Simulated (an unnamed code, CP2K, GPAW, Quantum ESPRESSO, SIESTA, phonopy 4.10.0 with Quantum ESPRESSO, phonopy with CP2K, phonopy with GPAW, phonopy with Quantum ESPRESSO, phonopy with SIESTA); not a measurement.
**ScW (Pm-3m): zone-centre modes from displaced atoms**

Aim: the zone-centre modes of ScW (Pm-3m) from the forces on displaced atoms, in more than one program.

Main program and level: Quantum ESPRESSO 7.5; DFT PBE, scalar-relativistic, plane waves, JTH PAW pseudopotentials (first level).

The structure was built from a prototype and need not be the compound's stable phase.

**1. Set-up**

The structure is cubic, space group Pm-3m (No. 221). The conventional cell has a = 3.384 Å, b = 3.384 Å, c = 3.384 Å, α = 90.00°, β = 90.00°, γ = 90.00°. Nearest to Sc lie 8 W at 2.93 Å. W has 8 Sc at 2.93 Å nearest. Farther neighbours are not listed.

**2. A first look**

A cheap run with smearing and empty bands tells whether the crystal has a gap, which sets the smearing width and the k meshes later on.

This step: DFT PBE, scalar-relativistic, plane waves, PAW; PAW set soft_1 (unnamed code).

input.yaml

```yaml
crystal:
  lattice:
    - [3.38424079, 0.0, 0.0]
    - [0.0, 3.38424079, 0.0]
    - [0.0, 0.0, 3.38424079]
  atoms:
    - { symbol: Sc, position: [0.0, 0.0, 0.0] }
    - { symbol: W, position: [0.5, 0.5, 0.5] }
kpoints:
  mp_grid: { grid: [6, 6, 6] }
hamiltonian:
  xc: pbe
  pseudopotentials: { kind: paw, paw: { folder: soft_1 } }
scf:
  occupations: { method: gaussian, width: 0.1 }
output:
  forces: true
  stress: true
  eigenvalues: true
```

Run with:

```
$ dft run input.yaml --threads 4 --pin off --max-ram 9216MiB --backend cpu --events-out ev --progress --plain --runs-dir out
```

Numbers of over 12 decimals in the logs are rounded to 6 here.

The program printed:

```text
Engine: dft, aarch64-unknown-linux-gnu
Pseudopotentials: kind: paw
Pseudopotential: Sc, paw, valence charge 11, recommended cutoff 420 eV (normal), soft_1/Sc.paw
Pseudopotential: W, paw, valence charge 14, recommended cutoff 420 eV (normal), soft_1/W.paw
Functional definition: PBE
  parameter kappa = 0.804
  parameter beta = 0.066725
  exchange = pbe_x(kappa = kappa, mu = beta*pi^2/3)
  correlation = pbe_c(beta = beta)
Crystal: 2 atoms, lattice volume = 38.760 Å³
Basis set: ecut = 420 eV, 739 PW (Γ), exchange–correlation on 48×48×48 points (8 copies of the dense FFT grid, shifted against one another)
Bands: 17, of which v1, the nominal top of the filled ones, is band 13 counted from 1 (12 counted from 0)
Symmetry: 48 space group operations
Space group: Pm-3m (ITA 221), of the structure as read, at distance tolerance 3.4e-5 Å
k-points: 20 of 216
[...]
E_ewald      = -2438.956998
  E_smearing   = -0.030767  (= −TS)
  E_closure    = -0.000000  (closes the sum)
  Σ components = -12520.457283   (vs F -12520.457283, Δ=0.00e0)
--- Forces (eV/Å), atoms counted from 1 ---
  atom   1  Sc    -0.00000000     0.00000000     0.00000000
  atom   2  W      0.00000000    -0.00000000     0.00000000
  max |Σ_I F_I| component: 8.74e-30 eV/Å
--- Stress (GPa, compression-positive) ---
       -5.670189       0.000000       0.000000
       -0.000000      -5.670189       0.000000
        0.000000      -0.000000      -5.670189
  P = ⅓ Tr σ = -5.6702 GPa (-56.702 kbar)
--- Band table (eV; the first three rows and the last of 20) ---
  k-point 0: bands = [... 9 lower, 11.6472, 11.6472, 15.2069, 15.2069, 15.2069, 18.0332, 18.0332, 19.6870]
  k-point 1: bands = [... 9 lower, 11.8948, 11.9506, 15.0859, 15.0859, 15.3924, 17.4680, 18.2045, 18.5298]
  k-point 2: bands = [... 9 lower, 12.4113, 12.5555, 14.8761, 14.8761, 15.8702, 16.2329, 17.2761, 17.2761]
  k-point 19: bands = [... 9 lower, 12.8518, 12.8518, 14.4586, 14.4586, 14.4586, 17.5549, 17.5549, 19.1955]
[key lines of the parts left out:]
SCF converged after 8 iterations
Free energy (F): -12520.457283 eV
Fermi energy:    14.383290 eV
```

Elapsed: 0.35 s, on 4 threads of Arm Neoverse V2, shared host; peak memory 0.3 GiB.

Numbers from this step:

| Quantity | Value |
| --- | --- |
| pressure | -5.670 GPa |
| volume per atom | 19.38 Å³ |
| gap on the k-mesh | 0 eV |

No gap opens on this mesh, so smearing is kept; the start stands at -5.7 GPa.

**3. The level's own cell, Quantum ESPRESSO PBE**

A level has its own equilibrium cell, which is sought here; levels that aren't relaxed below take the first one's cell. Plane waves with JTH PAW potentials: the basis doesn't move with the atoms and converges with the cutoff.

This step: DFT PBE, scalar-relativistic, plane waves, JTH PAW pseudopotentials (Quantum ESPRESSO 7.5).

relax.py

```python
import os
import numpy as np
from ase.io import read, write
from ase.calculators.espresso import Espresso, EspressoProfile
from ase.constraints import FixSymmetry
from ase.optimize import BFGS
from ase.filters import FrechetCellFilter

def calculator(label):
    return Espresso(profile=EspressoProfile(command='mpirun -n 4 pw.x -nk 4', pseudo_dir=os.path.abspath('pseudo')), directory=label,
                    pseudopotentials={'Sc': 'Sc.upf', 'W': 'W.upf'}, kpts=(12, 12, 12),
                    input_data=dict(ecutwfc=54.0, ecutrho=270.0, occupations='smearing', smearing='fd', degauss=0.00735, conv_thr=1e-10,
                                    mixing_beta=0.7, electron_maxstep=200, tprnfor=True, tstress=True))

atoms = read('POSCAR')
atoms.set_constraint(FixSymmetry(atoms, symprec=1e-3))
atoms.calc = calculator('relax')
opt = BFGS(FrechetCellFilter(atoms), trajectory='relax.traj')
if not opt.run(fmax=0.002, steps=80):
    raise RuntimeError('relaxation not converged')
print('cell', atoms.cell.cellpar().round(4), 'volume per atom', round(atoms.get_volume() / len(atoms), 4))
```

POSCAR

```
Sc W 
 1.0000000000000000
     3.3842407900000002    0.0000000000000000    0.0000000000000000
     0.0000000000000000    3.3842407900000002    0.0000000000000000
     0.0000000000000000    0.0000000000000000    3.3842407900000002
 Sc  W  
   1   1
Direct
  0.0000000000000000  0.0000000000000000  0.0000000000000000
  0.4999999999999999  0.4999999999999999  0.4999999999999999
```

Run with:

```
$ python relax.py
```

The program printed:

```text
[clock times left out]
Step          Energy          fmax
BFGS:    0   -12478.186131        0.751258
BFGS:    1   -12478.206462        0.528304
BFGS:    2   -12478.225099        0.026782
BFGS:    3   -12478.225260        0.001553
cell [ 3.3256  3.3256  3.3256 90.     90.     90.    ] volume per atom 18.3906
```

Step by step:

| step | energy less that of the first step (eV) | volume (Å³) |
| --- | --- | --- |
| 1 | 0.0000 | 38.76 |
| 2 | -0.0203 | 38.14 |
| 3 | -0.0390 | 36.71 |
| 4 | -0.0391 | 36.78 |

| conventional cell, symmetrised | before | after | change |
| --- | --- | --- | --- |
| a (Å) | 3.384 | 3.326 | -1.7 % |
| b (Å) | 3.384 | 3.326 | -1.7 % |
| c (Å) | 3.384 | 3.326 | -1.7 % |
| volume (Å³/atom) | 19.38 | 18.39 | -5.1 % |

The relaxed structure:

```cif
data_structure
_symmetry_space_group_name_H-M 'P 1'
_symmetry_Int_Tables_number 1
_cell_length_a 3.3256
_cell_length_b 3.3256
_cell_length_c 3.3256
_cell_angle_alpha 90.000
_cell_angle_beta 90.000
_cell_angle_gamma 90.000
_cell_volume 36.78
loop_
_atom_site_label
_atom_site_type_symbol
_atom_site_fract_x
_atom_site_fract_y
_atom_site_fract_z
_atom_site_occupancy
Sc1 Sc 0.00000 0.00000 0.00000 1
W2 W 0.50000 0.50000 0.50000 1
```

Numbers from this step:

```
volume per atom : 18.39 Å³
```

The cutoff is raised for this step, since the stress converges more slowly than the forces and a low one would shrink the cell.

**4. Displaced cells, Quantum ESPRESSO PBE (own cell)**

At the zone centre all cells move alike, so single atoms of the unit cell are moved, by 0.02 Å along the few directions that symmetry leaves unlike.

forces.py

```python
import os
import numpy as np
from ase.io import read, write
from ase.calculators.espresso import Espresso, EspressoProfile
from glob import glob

def calculator(label):
    return Espresso(profile=EspressoProfile(command='mpirun -n 4 pw.x -nk 4', pseudo_dir=os.path.abspath('pseudo')), directory=label,
                    pseudopotentials={'Sc': 'Sc.upf', 'W': 'W.upf'}, kpts=(12, 12, 12),
                    input_data=dict(ecutwfc=40.0, ecutrho=200.0, occupations='smearing', smearing='fd', degauss=0.00735, conv_thr=1e-10,
                                    mixing_beta=0.7, electron_maxstep=200, tprnfor=True, tstress=False))

forces = []
for name in sorted(glob('POSCAR-*')):
    atoms = read(name, format='vasp')
    atoms.calc = calculator(name.replace('POSCAR', 'disp'))
    forces.append(atoms.get_forces())
    print(name, 'energy', round(atoms.get_potential_energy(), 6), 'eV  largest force', round(float(abs(forces[-1]).max()), 5), 'eV/A', flush=True)
np.save('forces.npy', np.array(forces))
```

POSCAR

```
Sc W 
 1.0000000000000000
     3.3256382000000011    0.0000000000000000    0.0000000000000000
     0.0000000000000000    3.3256382000000011    0.0000000000000000
     0.0000000000000000    0.0000000000000000    3.3256382000000011
 Sc  W  
   1   1
Direct
  0.0000000000000000  0.0000000000000000  0.0000000000000000
  0.5000000000000000  0.5000000000000000  0.5000000000000000
```

displace.py

```python
import phonopy
from phonopy.interface.calculator import read_crystal_structure, write_supercells_with_displacements

cell, info = read_crystal_structure('POSCAR', interface_mode='vasp')
ph = phonopy.Phonopy(cell, supercell_matrix=[1, 1, 1], primitive_matrix='P')
ph.generate_displacements(distance=0.02)
write_supercells_with_displacements('vasp', ph.supercell, ph.supercells_with_displacements)
ph.save('phonopy_disp.yaml')
print(len(ph.supercells_with_displacements), 'displaced supercells of', len(ph.supercell), 'atoms')
```

Run with:

```
$ python displace.py
$ python forces.py
```

The program printed:

```text
POSCAR-001 energy -12478.201203 eV  largest force 0.13354 eV/A
POSCAR-002 energy -12478.201192 eV  largest force 0.13405 eV/A
```

The largest force component is 0.13 eV/Å. The forces are taken at 40 Ry, well under the cutoff of the relaxation, so they carry a larger basis error.

**5. From forces to phonons, Quantum ESPRESSO PBE (own cell)**

Forces over shifts give the constants, symmetry fills in the rest, and the drift of the forces is removed so that the acoustic modes vanish at Γ.

phonons.py

```python
import numpy as np
import phonopy

ph = phonopy.load('phonopy_disp.yaml', produce_fc=False, is_nac=False)
f = np.load('forces.npy')
ph.forces = f - f.mean(axis=1, keepdims=True)
ph.produce_force_constants()
ph.symmetrize_force_constants()
ph.run_qpoints([[0, 0, 0]])
print('THz', np.round(ph.qpoints.frequencies[0], 3))
ph.set_irreps([0, 0, 0], degeneracy_tolerance=0.05)
ph.show_irreps()
```

Run with:

```
$ python phonons.py
```

The program printed:

```text
THz [-0.    -0.     0.     6.728  6.728  6.728]

-------------------------------
  Irreducible representations
-------------------------------
q-point: [0. 0. 0.]
Point group: m-3m
Point group at q-point: m-3m

Original rotation matrices:

     1         2         3         4         5         6
 --------  --------  --------  --------  --------  --------
  1  0  0  -1  0  0   0 -1  0   0  1  0  -1  0  0   1  0  0
  0  1  0   0 -1  0   1  0  0  -1  0  0   0 -1  0   0  1  0
  0  0  1   0  0 -1   0  0  1   0  0 -1   0  0  1   0  0 -1

     7         8         9        10        11        12
 --------  --------  --------  --------  --------  --------
  0  1  0   0 -1  0   1  0  0  -1  0  0   0 -1  0   0  1  0
 -1  0  0   1  0  0   0 -1  0   0  1  0  -1  0  0   1  0  0
  0  0  1   0  0 -1   0  0 -1   0  0  1   0  0 -1   0  0  1

    13        14        15        16        17        18
 --------  --------  --------  --------  --------  --------
 -1  0  0   1  0  0   0  1  0   0 -1  0   0  0  1   0  0 -1
  0  1  0   0 -1  0   1  0  0  -1  0  0   1  0  0  -1  0  0
  0  0 -1   0  0  1   0  0 -1   0  0  1   0  1  0   0 -1  0

    19        20        21        22        23        24
 --------  --------  --------  --------  --------  --------
  0  0  1   0  0 -1   0  0  1   0  0 -1   0  0  1   0  0 -1
  0 -1  0   0  1  0  -1  0  0   1  0  0   0  1  0   0 -1  0
  1  0  0  -1  0  0   0 -1  0   0  1  0  -1  0  0   1  0  0

    25        26        27        28        29        30
 --------  --------  --------  --------  --------  --------
  0  0 -1   0  0  1   0  0 -1   0  0  1   0  0 -1   0  0  1
  1  0  0  -1  0  0   0 -1  0   0  1  0  -1  0  0   1  0  0
  0 -1  0   0  1  0  -1  0  0   1  0  0   0  1  0   0 -1  0

    31        32        33        34        35        36
 --------  --------  --------  --------  --------  --------
  0  0 -1   0  0  1   0  1  0   0 -1  0   1  0  0  -1  0  0
[...]
37        38        39        40        41        42
 --------  --------  --------  --------  --------  --------
[...]
43        44        45        46        47        48
 --------  --------  --------  --------  --------  --------
[...]
Transformation matrix:

 1.000  0.000  0.000
 0.000  1.000  0.000
 0.000  0.000  1.000

Rotation matrices after transformation matrix:

     E         i        C4        S4       C4^2       sgh
 --------  --------  --------  --------  --------  --------
[...]
C4        S4       C4^2       sgh       C2        sgd
 --------  --------  --------  --------  --------  --------
[...]
C4^2       sgh       C2        sgd       C3        S6
 --------  --------  --------  --------  --------  --------
[...]
C2        sgd       C3        S6        C4        S4
 --------  --------  --------  --------  --------  --------
[...]
C3        S6        C2        sgd       C3        S6
 --------  --------  --------  --------  --------  --------
[...]
C4        S4        C3        S6        C4        S4
 --------  --------  --------  --------  --------  --------
[...]
0  1  0   0 -1  0   0  0  1   0  0 -1   0  0  1   0  0 -1
  1  0  0  -1  0  0   1  0  0  -1  0  0   0 -1  0   0  1  0

    C3        S6        C2        sgd       C3        S6
 --------  --------  --------  --------  --------  --------
  0 -1  0   0  1  0  -1  0  0   1  0  0   0 -1  0   0  1  0
  0  0  1   0  0 -1   0  0  1   0  0 -1   0  0 -1   0  0  1
 -1  0  0   1  0  0   0  1  0   0 -1  0   1  0  0  -1  0  0

    C2        sgd       C3        S6        C4        S4
 --------  --------  --------  --------  --------  --------
 -1  0  0   1  0  0   0  1  0   0 -1  0   1  0  0  -1  0  0
  0  0 -1   0  0  1   0  0 -1   0  0  1   0  0 -1   0  0  1
  0 -1  0   0  1  0  -1  0  0   1  0  0   0  1  0   0 -1  0

Character table:

  1 (  -0.000): T1u
    ( 3,   0.0) ( 3, 180.0) ( 1,   0.0) ( 1, 180.0) ( 1, 180.0) ( 1,   0.0)
    ( 1,   0.0) ( 1, 180.0) ( 1, 180.0) ( 1,   0.0) ( 1, 180.0) ( 1,   0.0)
    ( 1, 180.0) ( 1,   0.0) ( 1, 180.0) ( 1,   0.0) ( 0,   0.0) ( 0,   0.0)
    ( 1, 180.0) ( 1,   0.0) ( 0,   0.0) ( 0,   0.0) ( 1,   0.0) ( 1, 180.0)
    ( 0,   0.0) ( 0,   0.0) ( 1, 180.0) ( 1,   0.0) ( 0,   0.0) ( 0,   0.0)
    ( 1,   0.0) ( 1, 180.0) ( 0,   0.0) ( 0,   0.0) ( 1,   0.0) ( 1, 180.0)
    ( 0,   0.0) ( 0,   0.0) ( 1, 180.0) ( 1,   0.0) ( 0,   0.0) ( 0,   0.0)
    ( 1, 180.0) ( 1,   0.0) ( 0,   0.0) ( 0,   0.0) ( 1,   0.0) ( 1, 180.0)

  4 (   6.728): T1u
    ( 3,   0.0) ( 3, 180.0) ( 1,   0.0) ( 1, 180.0) ( 1, 180.0) ( 1,   0.0)
    ( 1,   0.0) ( 1, 180.0) ( 1, 180.0) ( 1,   0.0) ( 1, 180.0) ( 1,   0.0)
    ( 1, 180.0) ( 1,   0.0) ( 1, 180.0) ( 1,   0.0) ( 0,   0.0) ( 0,   0.0)
    ( 1, 180.0) ( 1,   0.0) ( 0,   0.0) ( 0,   0.0) ( 1,   0.0) ( 1, 180.0)
    ( 0,   0.0) ( 0,   0.0) ( 1, 180.0) ( 1,   0.0) ( 0,   0.0) ( 0,   0.0)
    ( 1,   0.0) ( 1, 180.0) ( 0,   0.0) ( 0,   0.0) ( 1,   0.0) ( 1, 180.0)
    ( 0,   0.0) ( 0,   0.0) ( 1, 180.0) ( 1,   0.0) ( 0,   0.0) ( 0,   0.0)
    ( 1, 180.0) ( 1,   0.0) ( 0,   0.0) ( 0,   0.0) ( 1,   0.0) ( 1, 180.0)
```

Numbers from this step:

| Item | Value |
| --- | --- |
| highest optical zone-centre mode (no LO-TO term) | 224.4 cm⁻¹ |
| lowest optical zone-centre mode | 224.4 cm⁻¹ |

No LO-TO term; unit eigenvectors of the mass-weighted matrix. Modes at Γ, with each element's share of the kinetic energy:

| mode | frequency (cm⁻¹) | symmetry | Sc % | W % |
| --- | --- | --- | --- | --- |
| 1 | 0.0 | T1u | 20 | 80 |
| 2 | 0.0 | T1u | 20 | 80 |
| 3 | 0.0 | T1u | 20 | 80 |
| 4 | 224.4 | T1u | 80 | 20 |
| 5 | 224.4 | T1u | 80 | 20 |
| 6 | 224.4 | T1u | 80 | 20 |

Displacements in mode 5 (224.4 cm⁻¹), the largest set to 1:
```
Sc1  0.00  1.00  0.00
W2   0.00 -0.24  0.00
```

The lowest optical mode at Γ lies at 224 cm⁻¹.

**6. Forces on displaced atoms, GPAW PBE**

Plane waves don't move with the atoms and converge with the cutoff; the PAW setups add fixed atomic parts.

This step: DFT PBE, scalar-relativistic, plane waves, GPAW PAW setups (GPAW 26.7.0).

forces.py

```python
import os
import numpy as np
from ase.io import read, write
from gpaw import GPAW, PW, FermiDirac
from glob import glob
from ase.parallel import parprint, world

def calculator(label):
    return GPAW(mode=PW(500), xc='PBE', kpts={'size': (12, 12, 12), 'gamma': True}, occupations=FermiDirac(0.1),
                convergence={'forces': 1e-4, 'density': 1e-7}, maxiter=200, txt=label + '.txt')

forces = []
for name in sorted(glob('POSCAR-*')):
    atoms = read(name, format='vasp')
    atoms.calc = calculator(name.replace('POSCAR', 'disp'))
    forces.append(atoms.get_forces())
    parprint(name, 'energy', round(atoms.get_potential_energy(), 6), 'eV  largest force', round(float(abs(forces[-1]).max()), 5), 'eV/A', flush=True)
if world.rank == 0:
    np.save('forces.npy', np.array(forces))
```

POSCAR is that of step 4.

displace.py is that of step 4.

Run with:

```
$ python displace.py
$ mpirun -n 4 gpaw python forces.py
```

The program printed:

```text
POSCAR-001 energy -15.010021 eV  largest force 0.13205 eV/A
POSCAR-002 energy -15.010021 eV  largest force 0.13205 eV/A
```

Numbers from this step:

```
net force left over, by displaced cell : 1.00e-5, 0 eV/Å
```

The largest force component is 0.13 eV/Å.

[end of part 1 of 2]

[Host names and launcher messages were left out of these logs when they were recorded.]

[Logs are printed without paths, hosts, clocks, repeated set-up lines and the standing remarks that a program may print on its own settings, such as how far it seeks lower states.]

[Hosts, paths, dates, database ids (printed as entryN), source tags and the programs' standing remarks are cut or masked in the printed files.]
